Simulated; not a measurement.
**A defect in a wire: Fe wire along [110], 4 atoms a period, vacancy of one Fe**

What does the defect do to the conductance?

Program: an electronic-structure code. Level of theory: DFT PBE, plane waves, PAW; relaxation of a wire's period, in the first sound run; inputs show where later runs differ. Results are calculated unless marked as measured.

This is a report of a sequence of runs, with most program output left out.

## (1) The starting structure

The cell holds 4 atoms: 4 Fe. Cell: a = 8.215 Å, b = 8.801 Å, c = 4.002 Å, α = 90.0°, β = 90.0°, γ = 90.0°. Vacuum lies along a and b. The structure's axis is c.

## (2) Relaxation of atoms and period

Band widths follow the bond lengths, so the wire is relaxed first. The atoms and the third cell vector are free; the box across stays fixed as vacuum. Moments are seeded so that a magnetic state can form if it lies lower. A Fermi-Dirac smearing is set since the result may be a metal. The pressure printed is a third of the stress's trace over the whole box, vacuum included; only the stress along the axis is relaxed.

The input, input.yaml:

```yaml
crystal:
  lattice:
    - [8.215, 0.0, 0.0]
    - [0.0, 8.801, 0.0]
    - [0.0, 0.0, 4.0022243815]
  atoms:
    - { symbol: Fe, position: [0.413877054, 0.386319736, 0.0], spin: 2.4 }
    - { symbol: Fe, position: [0.413877054, 0.613693011, 0.5], spin: 2.4 }
    - { symbol: Fe, position: [0.586122946, 0.386319736, 0.5], spin: 2.4 }
    - { symbol: Fe, position: [0.586122946, 0.613693011, 0.0], spin: 2.4 }
magnetization:
  spin_polarized: true
kpoints:
  mp_grid: { grid: [1, 1, 20] }
scf:
  occupations: { method: fermi_dirac, width: 0.05 }
hamiltonian:
  xc: pbe
relax:
  cell: { fix: [a, b, alpha, beta, gamma] }
  max_steps: 60
```

Command:

```sh
dft run input.yaml --threads 8 --pin off --max-ram 16384MiB --backend cpu --events-out ev --progress --plain --runs-dir out
```

Wall time 39 s (8 threads of Arm Neoverse V1, shared host); peak memory 0.99 GiB.

The steps of the relaxation:

```
step  energy less that of the first step (eV)  largest force component (eV/Å)  pressure (GPa)  volume (Å³)
   1                                   0.0000                          1.2342           -2.45       289.36
   2                                  -0.7211                          0.5740           -1.51       275.31
   3                                  -1.0996                          0.2707           -0.48       261.15
   4                                  -1.4117                          0.3974           -0.59       246.96
   5                                  -1.7684                          0.3376           -0.86       232.80
   6                                  -2.0961                          0.2269           -0.55       218.64
   7                                  -2.3699                          0.1522           -0.27       204.53
   8                                  -2.4205                          0.0760            0.49       190.42
   9                                  -2.4414                          0.0158            0.12       195.86
  10                                  -2.4417                          0.0090            0.22       195.36
 11*                                  -2.4332                          0.0109            0.22       195.36
  12                                  -2.4332                          0.0125            0.16       195.36
  13                                  -2.4332                          0.0006            0.19       195.36
 14*                                  -2.4332                          0.0006            0.19       195.36
```

Relaxation steps marked * repeat the geometry before them on a plane-wave basis chosen anew for their cell, so energy and pressure can jump there. Relaxation step 12 was tried and not accepted.

The run keeps the 8 symmetry operations that it works with, so distortions that break them were not tested.

```
cell as run  before  after   change
      c (Å)   4.002  2.702  -32.5 %
```

The atoms that moved most (Å, along periodic axes as changes of fractional coordinates times the final cell, across vacuum about the mean position):

```
atom      dx      dy     dz  length
 Fe1  -0.258   0.034  0.000   0.260
 Fe2  -0.258  -0.034  0.000   0.260
 Fe3   0.258   0.034  0.000   0.260
 Fe4   0.258  -0.034  0.000   0.260
```

Final coordinates:

```xyz
4
Lattice="8.2150 0.0000 0.0000 0.0000 8.8010 0.0000 0.0000 0.0000 2.7021" Properties=species:S:1:pos:R:3
Fe    3.1420    3.4340    0.0000
Fe    3.1420    5.3671    1.3511
Fe    5.0730    3.4340    1.3511
Fe    5.0730    5.3671    0.0000
```

This step gave:

```
energy at zero smearing    : -17916.0072 eV
total moment               : 12.00 μB
absolute moment            : 12.31 μB
cell length along the wire : 2.702 Å
```

Site moment by atom:

```
atom  site moment (μB)
 Fe1              2.77
 Fe2              2.77
 Fe3              2.77
 Fe4              2.77
```

The cell's length comes to 2.702 Å with an absolute moment of 12.31 μB a cell. That is -32 % against the start, more than a small adjustment. 4 contacts a cell pass between under 1.1 and over 1.27 times the sum of covalent radii, so the wire has rearranged from the shape that names it.

## (3) Bands of the perfect wire

This step: DFT PBE, plane waves, PAW; channels and complex bands of a perfect wire.

At the relaxed period the Bloch states of the perfect wire are found at each energy: those that move forward count the open channels, and those that decay describe how a disturbance dies away inside the wire itself. An energy step of 0.05 eV is too coarse for the program's thermal average, and saves time.

The input, input.yaml:

```yaml
crystal:
  lattice:
    - [8.215, 0.0, 0.0]
    - [0.0, 8.801, 0.0]
    - [0.0, 0.0, 2.7021234264]
  atoms:
    - { symbol: Fe, position: [0.382475345, 0.390187011, 0.0], spin: 2.77 }
    - { symbol: Fe, position: [0.382475345, 0.609825736, 0.5], spin: 2.77 }
    - { symbol: Fe, position: [0.617524655, 0.390187011, 0.5], spin: 2.77 }
    - { symbol: Fe, position: [0.617524655, 0.609825736, 0.0], spin: 2.77 }
magnetization:
  spin_polarized: true
kpoints:
  mp_grid: { grid: [1, 1, 30] }
scf:
  occupations: { method: fermi_dirac, width: 0.05 }
hamiltonian:
  xc: pbe
output:
  transmission:
    e_range: [-1.5, 1.5]
    de: 0.05
    kmesh: [1, 1]
    reduced_basis: true
    leads: [[0, 0]]
basis:
  ecutwfc: "340 eV"
```

Elapsed: 1.9 min, on 8 threads; peak memory 3.6 GiB.

This step gave:

| Item | Value |
| --- | --- |
| energy at zero smearing | -17915.8074 eV |
| total moment | 11.98 μB |
| absolute moment | 12.30 μB |
| channels at the energy nearest the Fermi level, spin up | 3 |
| channels at the energy nearest the Fermi level, spin down | 0 |
| slowest decay in the lead at the energy nearest the Fermi level | 0.1184 Å⁻¹ |
| band gap | 0 eV |

Open channels of the lead against energy, zero at the Fermi level:

```
energy (eV)  spin up  spin down
      -1.50        7          1
      -1.40        7          3
      -1.30        7          5
      -1.20        5          5
      -1.10        7          5
      -1.00        5          7
      -0.90        4          7
      -0.80        4          7
      -0.65        4          6
      -0.55        4          6
      -0.45        3          4
      -0.35        3          3
      -0.25        3          2
      -0.15        3          2
      -0.05        3          0
       0.00        3          0
       0.05        3          0
       0.15        3          4
       0.25        3          6
       0.35        3          6
       0.45        3          2
       0.55        4          4
       0.65        4          3
       0.80        5          8
       0.90        5         10
       1.00        5          8
       1.10        5          9
       1.20        5         10
       1.30        6         10
       1.40        6          8
       1.50        6          6
```

Spin up; the slowest values at each energy, most degenerate partners merged, listed up to 1.5 1/Å. Table of Im kz of the slowest decaying states by energy, zero at the Fermi level:

```
energy (eV)  decay 1 (Å⁻¹)  decay 2 (Å⁻¹)  decay 3 (Å⁻¹)  decay 4 (Å⁻¹)
     -1.400          0.275          0.434          0.482          0.601
     -1.200         0.0320          0.260          0.464          0.464
     -1.000          0.199          0.225          0.422          0.452
     -0.800          0.153          0.412          0.422          0.574
     -0.600          0.195          0.483          0.490          0.639
     -0.400         0.0708          0.212          0.524          0.531
     -0.200          0.130          0.213          0.552          0.559
      0.000          0.150          0.199          0.572          0.579
      0.200          0.149          0.170          0.587          0.594
      0.400          0.107          0.138          0.588          0.596
      0.600         0.0982          0.490          0.601          0.609
      0.800          0.392          0.602          0.611          0.758
      1.000          0.277          0.599          0.610          0.781
      1.200         0.0716          0.593          0.605          0.793
      1.400          0.584          0.597          0.767          0.823
```

Spin down; the slowest values at each energy, most degenerate partners merged, listed up to 1.5 1/Å. The Im kz of the slowest decaying states by energy, zero at the Fermi level:

```
energy (eV)  decay 1 (Å⁻¹)  decay 2 (Å⁻¹)  decay 3 (Å⁻¹)  decay 4 (Å⁻¹)
      -1.50         0.0846         0.0915          0.204          0.253
      -1.40         0.0970          0.193          0.260          0.260
      -1.25          0.161          0.312          0.312          0.705
      -1.15          0.121          0.326          0.327          0.687
      -1.00          0.336          0.336          0.632          0.686
      -0.90          0.337          0.337          0.591          0.676
      -0.80          0.334          0.335          0.544          0.664
      -0.65         0.0972          0.325          0.326          0.456
      -0.55          0.172          0.315          0.316          0.372
      -0.40          0.102          0.111          0.129          0.229
      -0.30          0.136          0.155          0.222          0.253
      -0.20          0.144          0.149          0.165          0.248
      -0.05         0.0875          0.142          0.154          0.194
       0.00          0.118          0.132          0.143          0.168
       0.05          0.117          0.128          0.134          0.138
       0.20          0.190          0.238          0.281          0.303
       0.30          0.210          0.213          0.272          0.318
       0.40          0.166          0.230          0.258          0.272
       0.55          0.103          0.110          0.111          0.223
       0.65          0.101          0.113          0.133          0.186
       0.80           0.07         0.0935          0.135          0.212
       0.90          0.204          0.225          0.235          0.247
       1.00         0.0148          0.221          0.263          0.277
       1.15         0.0975          0.314          0.320          0.369
       1.25          0.136          0.335          0.347          0.421
       1.40          0.167          0.193          0.359          0.379
       1.50          0.178          0.266          0.336          0.342
```

At the computed energy nearest the Fermi level there are 3 spin-up and 0 spin-down channels.

## (4) Relaxation of the scattering region

This step: DFT PBE, plane waves, PAW; relaxation of a junction in a wire, ends held.

System of this step: Fe wire along [110], 4 atoms a period, vacancy of one Fe. The cell holds 27 atoms: 27 Fe. Cell: a = 8.215 Å, b = 8.801 Å, c = 18.915 Å, α = 90.0°, β = 90.0°, γ = 90.0°. Regions: held atoms, 16 atoms (16 Fe); free atoms, 11 atoms (11 Fe). Vacuum lies along a and b. The structure's axis is c.

11 atoms at the defect are free to relax, while 16 stay where the perfect wire has them, so that the ends still repeat as a lead. The cutoff is set under the files' recommended one to save time.

The input, input.yaml:

```yaml
crystal:
  lattice:
    - [8.215, 0.0, 0.0]
    - [0.0, 8.801, 0.0]
    - [0.0, 0.0, 18.9148639848]
  atoms:
    - { symbol: Fe, position: [0.382475345, 0.390187011, 0.0], spin: 2.77 }
    - { symbol: Fe, position: [0.382475345, 0.609825736, 0.071428571], spin: 2.77 }
    - { symbol: Fe, position: [0.617524655, 0.390187011, 0.071428571], spin: 2.77 }
    - { symbol: Fe, position: [0.617524655, 0.609825736, 0.0], spin: 2.77 }
    - { symbol: Fe, position: [0.382475345, 0.390187011, 0.142857143], spin: 2.77 }
    - { symbol: Fe, position: [0.382475345, 0.609825736, 0.214285714], spin: 2.77 }
    - { symbol: Fe, position: [0.617524655, 0.390187011, 0.214285714], spin: 2.77 }
    - { symbol: Fe, position: [0.617524655, 0.609825736, 0.142857143], spin: 2.77 }
[... 15 atom lines left out ...]
    - { symbol: Fe, position: [0.382475345, 0.390187011, 0.857142857], spin: 2.77 }
    - { symbol: Fe, position: [0.382475345, 0.609825736, 0.928571429], spin: 2.77 }
    - { symbol: Fe, position: [0.617524655, 0.390187011, 0.928571429], spin: 2.77 }
    - { symbol: Fe, position: [0.617524655, 0.609825736, 0.857142857], spin: 2.77 }
magnetization:
  spin_polarized: true
kpoints:
  mp_grid: { grid: [1, 1, 1] }
scf:
  occupations: { method: fermi_dirac, width: 0.1 }
hamiltonian:
  xc: pbe
relax:
  constraints: [{ sites: [0, 1, 2, 3, 4, 5, 6, 7, 19, 20, 21, 22, 23, 24, 25, 26] }]
  f_tol: 0.07
  max_steps: 30
basis:
  ecutwfc: "340 eV"
```

Run time: 44 s. Hardware: 8 threads; peak memory 1.9 GiB; 5.5 min of CPU time.

Step by step:

```
step  energy less that of the first step (eV)  largest force component (eV/Å)
   1                                   0.0000                          0.3281
   2                                  -0.0632                          0.2020
   3                                  -0.1042                          0.0935
   4                                  -0.1081                          0.0175
```

The atoms that moved most (Å):

```
atom      dx      dy      dz  length
Fe13  -0.120  -0.143  -0.008   0.187
Fe14   0.054  -0.084  -0.057   0.115
Fe15  -0.084   0.051  -0.054   0.112
Fe10   0.055  -0.081   0.045   0.108
Fe11  -0.081   0.054   0.043   0.106
Fe16  -0.029  -0.030   0.006   0.043
 Fe9  -0.023  -0.025  -0.019   0.039
Fe18  -0.008  -0.009  -0.017   0.021
```

Final coordinates:

```cif
data_structure
_symmetry_space_group_name_H-M 'P 1'
_symmetry_Int_Tables_number 1
_cell_length_a 8.2150
_cell_length_b 8.8010
_cell_length_c 18.9149
_cell_angle_alpha 90.000
_cell_angle_beta 90.000
_cell_angle_gamma 90.000
_cell_volume 1367.55
loop_
_atom_site_label
_atom_site_type_symbol
_atom_site_fract_x
_atom_site_fract_y
_atom_site_fract_z
_atom_site_occupancy
Fe1 Fe 0.38248 0.39019 0.00000 1
Fe2 Fe 0.38248 0.60983 0.07143 1
Fe3 Fe 0.61752 0.39019 0.07143 1
Fe4 Fe 0.61752 0.60983 0.00000 1
Fe5 Fe 0.38248 0.39019 0.14286 1
Fe6 Fe 0.38248 0.60983 0.21429 1
Fe7 Fe 0.61752 0.39019 0.21429 1
Fe8 Fe 0.61752 0.60983 0.14286 1
Fe9 Fe 0.37964 0.38739 0.28469 1
Fe10 Fe 0.38917 0.60060 0.35953 1
Fe11 Fe 0.60770 0.39629 0.35940 1
Fe12 Fe 0.61751 0.60985 0.28547 1
Fe13 Fe 0.37153 0.37959 0.42816 1
Fe14 Fe 0.38904 0.60026 0.49698 1
Fe15 Fe 0.60733 0.39601 0.49712 1
Fe16 Fe 0.37889 0.38673 0.57176 1
Fe17 Fe 0.38153 0.60902 0.64193 1
Fe18 Fe 0.61658 0.38912 0.64196 1
Fe19 Fe 0.61708 0.60929 0.57128 1
Fe20 Fe 0.38248 0.39019 0.71429 1
Fe21 Fe 0.38248 0.60983 0.78571 1
Fe22 Fe 0.61752 0.39019 0.78571 1
Fe23 Fe 0.61752 0.60983 0.71429 1
Fe24 Fe 0.38248 0.39019 0.85714 1
Fe25 Fe 0.38248 0.60983 0.92857 1
Fe26 Fe 0.61752 0.39019 0.92857 1
Fe27 Fe 0.61752 0.60983 0.85714 1
```

Numbers from this step:

| Property | Result |
| --- | --- |
| energy at zero smearing | -120929.7760 eV |
| total moment | 80.42 μB |
| absolute moment | 82.56 μB |

Site moment by element, in μB:

```
element  atoms  mean  spread (r.m.s.)  least  largest
     Fe     27  2.76             0.02   2.72     2.81
```

The atoms farthest from the mean of their element:

```
atom       x, y, z (Å)  site moment (μB)
Fe10  3.20, 5.29, 6.80              2.81
Fe14  3.20, 5.28, 9.40              2.81
Fe11  4.99, 3.49, 6.80              2.80
Fe15  4.99, 3.49, 9.40              2.80
Fe13  3.05, 3.34, 8.10              2.72
 Fe8  5.07, 5.37, 2.70              2.75
 Fe3  5.07, 3.43, 1.35              2.75
 Fe2  3.14, 5.37, 1.35              2.75
```

The largest force component on a free atom ends at 0.017 eV/Å, under the limit of 0.07. 

(Continued in part 2 of 2.)

[Logs are printed without paths, hosts, clocks, repeated set-up lines and the standing remarks that a program may print on its own settings, such as how far it seeks lower states.]

[Hosts, paths, dates, database ids (printed as entryN), source tags and the programs' standing remarks are cut or masked in the printed files.]
